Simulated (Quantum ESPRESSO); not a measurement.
# CaF2, fluorite type, strained in the (001) plane: a series in biaxial strain in the plane, part 3 of 6

What law, if any, do the results for CaF2, fluorite type, strained in the (001) plane follow against biaxial strain in the plane?

Quantum ESPRESSO 7.5; plane-wave DFT, PBE, GBRV ultrasoft pseudopotentials.

So far. Step 2 (Variable-cell relaxation of the reference):  The last row is no step: it is a fresh SCF in the final cell with a new plane-wave basis, -0 meV from the row before. Step 3 (Variable-cell relaxation, -4 %):  The last row is no step: it is a fresh SCF in the final cell with a new plane-wave basis, -0 meV from the row before.

**5. Complex bands with pwcond.x, -4 %**

Level of this step: complex band structure by pwcond; plane-wave DFT, PBE, GBRV ultrasoft pseudopotentials (Quantum ESPRESSO).

pwcond with ikind = 0 solves for the decaying states at each energy.

File m0.cbs.in:

```
&inputcond
  outdir = './out'
  prefixl = 'm0.scf'
  band_file = 'm0.cbs'
  ikind = 0
  ewind = 4.0
  epsproj = 1e-05
  nz1 = 7
  energy0 = 9.45
  denergy = -0.15
/
3
  0.00000000 0.00000000 1.00000000
  0.50000000 0.00000000 1.00000000
  0.50000000 0.50000000 1.00000000
71
```

Command:

```console
$ OMP_NUM_THREADS=1 mpirun -n 4 pwcond.x -in m0.cbs.in > m0.cbs.out
```

What it wrote:

```text
[banner, memory and clock lines left out]
Program PWCOND v.7.5 starts

          URL

     ./out/m0.scf.save/

     IMPORTANT: XC functional enforced from input :
     Exchange-correlation= PBE
                           (   1   4   3   4   0   0   0)
     Any further DFT definition will be discarded
     Please, verify this is what you really want

     Check: negative core charge=   -0.000001
     Reading collected, re-writing distributed wavefunctions

===== INPUT FILE containing the left lead =====

     GEOMETRY:

     lattice parameter (alat)  =       7.0670  a.u.
     the volume                =     531.7777 (a.u.)^3
     the cross section         =      49.9425 (a.u.)^2
     l of the unit cell        =       1.5067 (alat)
     number of atoms/cell      =            6
     number of atomic types    =            2

     crystal axes: (cart. coord. in units of alat)
               a(1) = (  1.0000  0.0000  0.0000 )
               a(2) = (  0.0000  1.0000  0.0000 )
               a(3) = (  0.0000  0.0000  1.5067 )

   Cartesian axes

     site n.     atom                  positions (alat units)
          1        Ca     tau(  1)=(  0.0000  0.0000  1.5067  )
          2        F      tau(  2)=(  0.5000  0.0000  0.3767  )
          3        F      tau(  3)=(  0.0000  0.5000  0.3767  )
          4        Ca     tau(  4)=(  0.5000  0.5000  0.7533  )
          5        F      tau(  5)=(  0.5000  0.0000  1.1300  )
          6        F      tau(  6)=(  0.0000  0.5000  1.1300  )

     nr1s                      =           30
     nr2s                      =           30
     nr3s                      =           45
     nr1sx                     =           30
     nr2sx                     =           30
     nr3sx                     =           45
     nr1                       =           32
     nr2                       =           32
     nr3                       =           48
     nr1x                      =           32
     nr2x                      =           32
     nr3x                      =           48

 _______________________________
  Radii of nonlocal spheres:

     type       ibeta     ang. mom.          radius (alat units)
       Ca         1         0                    0.2847
       Ca         2         0                    0.2847
       Ca         3         1                    0.2847
       Ca         4         1                    0.2847
       Ca         5         2                    0.2847
       Ca         6         2                    0.2847
       F          1         0                    0.1998
       F          2         0                    0.1998
       F          3         1                    0.1998
       F          4         1                    0.1998
----- General information -----

----- Complex band structure calculation -----

     nrx                       =           30
     nry                       =           30
     nz1                       =            7

     energy0               =         9.4E+00
     denergy               =        -1.5E-01
     nenergy               =         71
     ecut2d                =         4.0E+01
     ewind                 =         4.0E+00
     epsproj               =         1.0E-05

     number of k_|| points=    3
                       cryst. coord.
        k(    1) = (   0.0000000   0.0000000), wk =   0.3333333
        k(    2) = (   0.5000000   0.0000000), wk =   0.3333333
        k(    3) = (   0.5000000   0.5000000), wk =   0.3333333
----- Information about left lead -----

     nocros                   =           18
     noins                    =           50
     norb                     =           86
     norbf                    =           86
     nrz                      =           45

      iorb      type   ibeta   ang. mom.   m       position (alat)
        1        1       1        0        1   taunew(   1)=(  0.0000  0.0000  0.0000)
        2        1       2        0        1   taunew(   2)=(  0.0000  0.0000  0.0000)
        3        1       3        1        1   taunew(   3)=(  0.0000  0.0000  0.0000)
        4        1       3        1        2   taunew(   4)=(  0.0000  0.0000  0.0000)
        5        1       3        1        3   taunew(   5)=(  0.0000  0.0000  0.0000)
        6        1       4        1        1   taunew(   6)=(  0.0000  0.0000  0.0000)
        7        1       4        1        2   taunew(   7)=(  0.0000  0.0000  0.0000)
        8        1       4        1        3   taunew(   8)=(  0.0000  0.0000  0.0000)
        9        1       5        2        1   taunew(   9)=(  0.0000  0.0000  0.0000)
       10        1       5        2        2   taunew(  10)=(  0.0000  0.0000  0.0000)
       11        1       5        2        3   taunew(  11)=(  0.0000  0.0000  0.0000)
       12        1       5        2        4   taunew(  12)=(  0.0000  0.0000  0.0000)
       13        1       5        2        5   taunew(  13)=(  0.0000  0.0000  0.0000)
       14        1       6        2        1   taunew(  14)=(  0.0000  0.0000  0.0000)
       15        1       6        2        2   taunew(  15)=(  0.0000  0.0000  0.0000)
       16        1       6        2        3   taunew(  16)=(  0.0000  0.0000  0.0000)
       17        1       6        2        4   taunew(  17)=(  0.0000  0.0000  0.0000)
       18        1       6        2        5   taunew(  18)=(  0.0000  0.0000  0.0000)
       19        2       1        0        1   taunew(  19)=(  0.5000  0.0000  0.3767)
       20        2       2        0        1   taunew(  20)=(  0.5000  0.0000  0.3767)
       21        2       3        1        1   taunew(  21)=(  0.5000  0.0000  0.3767)
       22        2       3        1        2   taunew(  22)=(  0.5000  0.0000  0.3767)
       23        2       3        1        3   taunew(  23)=(  0.5000  0.0000  0.3767)
       24        2       4        1        1   taunew(  24)=(  0.5000  0.0000  0.3767)
       25        2       4        1        2   taunew(  25)=(  0.5000  0.0000  0.3767)
       26        2       4        1        3   taunew(  26)=(  0.5000  0.0000  0.3767)
       27        2       1        0        1   taunew(  27)=(  0.0000  0.5000  0.3767)
       28        2       2        0        1   taunew(  28)=(  0.0000  0.5000  0.3767)
       29        2       3        1        1   taunew(  29)=(  0.0000  0.5000  0.3767)
       30        2       3        1        2   taunew(  30)=(  0.0000  0.5000  0.3767)
       31        2       3        1        3   taunew(  31)=(  0.0000  0.5000  0.3767)
       32        2       4        1        1   taunew(  32)=(  0.0000  0.5000  0.3767)
       33        2       4        1        2   taunew(  33)=(  0.0000  0.5000  0.3767)
       34        2       4        1        3   taunew(  34)=(  0.0000  0.5000  0.3767)
       35        1       1        0        1   taunew(  35)=(  0.5000  0.5000  0.7533)
       36        1       2        0        1   taunew(  36)=(  0.5000  0.5000  0.7533)
       37        1       3        1        1   taunew(  37)=(  0.5000  0.5000  0.7533)
       38        1       3        1        2   taunew(  38)=(  0.5000  0.5000  0.7533)
       39        1       3        1        3   taunew(  39)=(  0.5000  0.5000  0.7533)
       40        1       4        1        1   taunew(  40)=(  0.5000  0.5000  0.7533)
       41        1       4        1        2   taunew(  41)=(  0.5000  0.5000  0.7533)
       42        1       4        1        3   taunew(  42)=(  0.5000  0.5000  0.7533)
       43        1       5        2        1   taunew(  43)=(  0.5000  0.5000  0.7533)
       44        1       5        2        2   taunew(  44)=(  0.5000  0.5000  0.7533)
       45        1       5        2        3   taunew(  45)=(  0.5000  0.5000  0.7533)
       46        1       5        2        4   taunew(  46)=(  0.5000  0.5000  0.7533)
       47        1       5        2        5   taunew(  47)=(  0.5000  0.5000  0.7533)
       48        1       6        2        1   taunew(  48)=(  0.5000  0.5000  0.7533)
       49        1       6        2        2   taunew(  49)=(  0.5000  0.5000  0.7533)
       50        1       6        2        3   taunew(  50)=(  0.5000  0.5000  0.7533)
       51        1       6        2        4   taunew(  51)=(  0.5000  0.5000  0.7533)
       52        1       6        2        5   taunew(  52)=(  0.5000  0.5000  0.7533)
       53        2       1        0        1   taunew(  53)=(  0.5000  0.0000  1.1300)
       54        2       2        0        1   taunew(  54)=(  0.5000  0.0000  1.1300)
       55        2       3        1        1   taunew(  55)=(  0.5000  0.0000  1.1300)
       56        2       3        1        2   taunew(  56)=(  0.5000  0.0000  1.1300)
       57        2       3        1        3   taunew(  57)=(  0.5000  0.0000  1.1300)
       58        2       4        1        1   taunew(  58)=(  0.5000  0.0000  1.1300)
       59        2       4        1        2   taunew(  59)=(  0.5000  0.0000  1.1300)
       60        2       4        1        3   taunew(  60)=(  0.5000  0.0000  1.1300)
       61        2       1        0        1   taunew(  61)=(  0.0000  0.5000  1.1300)
       62        2       2        0        1   taunew(  62)=(  0.0000  0.5000  1.1300)
       63        2       3        1        1   taunew(  63)=(  0.0000  0.5000  1.1300)
       64        2       3        1        2   taunew(  64)=(  0.0000  0.5000  1.1300)
       65        2       3        1        3   taunew(  65)=(  0.0000  0.5000  1.1300)
       66        2       4        1        1   taunew(  66)=(  0.0000  0.5000  1.1300)
       67        2       4        1        2   taunew(  67)=(  0.0000  0.5000  1.1300)
       68        2       4        1        3   taunew(  68)=(  0.0000  0.5000  1.1300)
       69        1       1        0        1   taunew(  69)=(  0.0000  0.0000  1.5067)
       70        1       2        0        1   taunew(  70)=(  0.0000  0.0000  1.5067)
       71        1       3        1        1   taunew(  71)=(  0.0000  0.0000  1.5067)
       72        1       3        1        2   taunew(  72)=(  0.0000  0.0000  1.5067)
       73        1       3        1        3   taunew(  73)=(  0.0000  0.0000  1.5067)
       74        1       4        1        1   taunew(  74)=(  0.0000  0.0000  1.5067)
       75        1       4        1        2   taunew(  75)=(  0.0000  0.0000  1.5067)
       76        1       4        1        3   taunew(  76)=(  0.0000  0.0000  1.5067)
       77        1       5        2        1   taunew(  77)=(  0.0000  0.0000  1.5067)
       78        1       5        2        2   taunew(  78)=(  0.0000  0.0000  1.5067)
       79        1       5        2        3   taunew(  79)=(  0.0000  0.0000  1.5067)
       80        1       5        2        4   taunew(  80)=(  0.0000  0.0000  1.5067)
       81        1       5        2        5   taunew(  81)=(  0.0000  0.0000  1.5067)
       82        1       6        2        1   taunew(  82)=(  0.0000  0.0000  1.5067)
       83        1       6        2        2   taunew(  83)=(  0.0000  0.0000  1.5067)
       84        1       6        2        3   taunew(  84)=(  0.0000  0.0000  1.5067)
       85        1       6        2        4   taunew(  85)=(  0.0000  0.0000  1.5067)
       86        1       6        2        5   taunew(  86)=(  0.0000  0.0000  1.5067)
 ngper, shell number =          161          25
 ngper, n2d =          161         128
---  E-Ef =    9.4500000  k =    0.0000000   0.0000000
---  ie =          1  ik =          1
 Nchannels of the left tip =            3
 Right moving states:
   k1(2pi/a)   k2(2pi/a)   E-Ef (eV)
   0.1990791  -0.0000000   9.4500000
   0.2659661  -0.0000000   9.4500000
   0.4609991   0.0000000   9.4500000
 Left moving states:
   k1(2pi/a)   k2(2pi/a)   E-Ef (eV)
  -0.1990791  -0.0000000   9.4500000
  -0.2659661  -0.0000000   9.4500000
  -0.4609991   0.0000000   9.4500000

---  E-Ef =    9.3000000  k =    0.0000000   0.0000000
---  ie =          2  ik =          1
 Nchannels of the left tip =            2
 Right moving states:
   k1(2pi/a)   k2(2pi/a)   E-Ef (eV)
   0.1105628  -0.0000000   9.3000000
   0.4236853   0.0000000   9.3000000
 Left moving states:
   k1(2pi/a)   k2(2pi/a)   E-Ef (eV)
  -0.1105628  -0.0000000   9.3000000
  -0.4236853   0.0000000   9.3000000
[... further energies and points left out ...]
---  E-Ef =   -0.9000000  k =    0.5000000   0.5000000
---  ie =         70  ik =          3
 Nchannels of the left tip =            2
 Right moving states:
   k1(2pi/a)   k2(2pi/a)   E-Ef (eV)
  -0.1805445   0.0000000  -0.9000000
  -0.1805445   0.0000000  -0.9000000
 Left moving states:
   k1(2pi/a)   k2(2pi/a)   E-Ef (eV)
   0.1805445   0.0000000  -0.9000000
   0.1805445   0.0000000  -0.9000000

---  E-Ef =   -1.0500000  k =    0.5000000   0.5000000
---  ie =         71  ik =          3
 Nchannels of the left tip =            2
 Right moving states:
   k1(2pi/a)   k2(2pi/a)   E-Ef (eV)
  -0.3219122   0.0000000  -1.0500000
  -0.3219122   0.0000000  -1.0500000
 Left moving states:
   k1(2pi/a)   k2(2pi/a)   E-Ef (eV)
   0.3219122   0.0000000  -1.0500000
   0.3219122   0.0000000  -1.0500000

Note: The following floating-point exceptions are signalling: IEEE_UNDERFLOW_FLAG
Note: The following floating-point exceptions are signalling: IEEE_UNDERFLOW_FLAG
Note: The following floating-point exceptions are signalling: IEEE_UNDERFLOW_FLAG
Note: The following floating-point exceptions are signalling: IEEE_UNDERFLOW_FLAG
```

It took 3 min on 4 MPI ranks of Arm Neoverse V1, shared host; peak memory 0.26 GiB; 12 min of CPU time.

K across = (0, 0) in the cell's reciprocal vectors; values within 0.0025 1/Å of each other count once, columns are sorted by size at each energy, a dash where no further value was kept. The Im kz of the slowest decaying states by energy, zero at the highest filled level of the SCF mesh:

```csv
energy (eV),decay 1 (Å⁻¹),decay 2 (Å⁻¹),decay 3 (Å⁻¹)
-1.05,0.481,0.935,1.36
-0.75,0.45,0.854,1.35
-0.30,0.109,0.246,0.521
0.00,0.268,0.318,0.626
0.45,0.384,0.39,0.811
0.75,0.425,0.435,0.88
1.05,0.452,0.476,0.931
1.50,0.483,0.523,0.989
1.80,0.498,0.547,1.02
2.25,0.515,0.576,1.05
2.55,0.522,0.591,1.07
3.00,0.527,0.608,1.10
3.30,0.527,0.616,1.09
3.60,0.524,0.622,1.06
4.05,0.515,0.627,1.02
4.35,0.505,0.628,0.997
4.80,0.485,0.625,0.951
5.10,0.466,0.621,0.918
5.40,0.444,0.615,0.883
5.85,0.401,0.602,0.824
6.15,0.365,0.591,0.779
6.60,0.291,0.568,0.702
6.90,0.219,0.55,0.64
7.35,0.515,0.52,0.781
7.65,0.402,0.485,0.747
7.95,0.168,0.45,0.709
8.40,0.127,0.379,0.635
8.70,0.212,0.313,0.556
9.15,0.128,0.361,0.425
9.45,0.514,0.974,1.90
```

K across = (1/2, 0) in the cell's reciprocal vectors; values within 0.0025 1/Å of each other count once, columns are sorted by size at each energy, a dash where no further value was kept. Table of Im kz of the slowest decaying states by energy, zero at the highest filled level of the SCF mesh:

```csv
energy (eV),decay 1 (Å⁻¹),decay 2 (Å⁻¹),decay 3 (Å⁻¹)
-1.050,0.092,0.095,0.272
-0.450,0.224,0.558,-
0.000,0.414,0.7,0.797
0.450,0.512,0.79,0.888
1.050,0.595,0.871,0.972
1.500,0.639,0.914,1.02
1.950,0.672,0.946,1.05
2.550,0.703,0.978,1.08
3.000,0.72,0.994,1.09
3.450,0.732,1.01,1.09
4.050,0.74,1.01,1.08
4.500,0.741,1.02,1.07
4.950,0.738,1.01,1.05
5.550,0.725,1.00,1.01
6.000,0.708,0.982,0.992
6.450,0.682,0.953,0.975
7.050,0.63,0.917,0.943
7.500,0.574,0.897,0.91
7.950,0.498,0.864,0.889
8.550,0.343,0.767,0.92
9.000,0.619,0.686,0.999
```

K across = (1/2, 1/2) in the cell's reciprocal vectors; values within 0.0025 1/Å of each other count once, columns are sorted by size at each energy, a dash where no further value was kept. The Im kz of the slowest decaying states by energy, zero at the highest filled level of the SCF mesh:

```
energy (eV)  decay 1 (Å⁻¹)  decay 2 (Å⁻¹)  decay 3 (Å⁻¹)
     -1.050          0.568           1.00           1.85
     -0.450          0.404           0.56          0.682
      0.000          0.558          0.741           1.78
      0.450          0.652          0.772          0.787
      1.050          0.738          0.833          0.994
      1.500          0.784          0.859           1.08
      1.950          0.821          0.879           1.15
      2.550          0.859          0.898           1.20
      3.000          0.882          0.906           1.23
      3.450          0.901           0.91           1.25
      4.050          0.906          0.922           1.27
      4.500          0.896          0.934           1.28
      4.950           0.88          0.945           1.28
      5.550          0.844          0.957           1.28
      6.000          0.805          0.965           1.27
      6.450           0.75          0.973           1.23
      7.050          0.644          0.982           1.19
      7.500          0.516          0.989           1.17
      7.950          0.222          0.226          0.996
      8.550          0.357           1.00           1.03
      9.000          0.415          0.783           1.01
```

(Part 3 of 6 ends here.)

[Logs are printed without paths, hosts, clocks, repeated set-up lines and the standing remarks that a program may print on its own settings, such as how far it seeks lower states.]

[Hosts, paths, dates, database ids (printed as entryN), source tags and the programs' standing remarks are cut or masked in the printed files.]

[Maps of the electrostatic potential energy from the unnamed code leave out the sawtooth potential of an applied field or a dipole correction, so their vacuum need not be flat; planar profiles and work functions include it.]
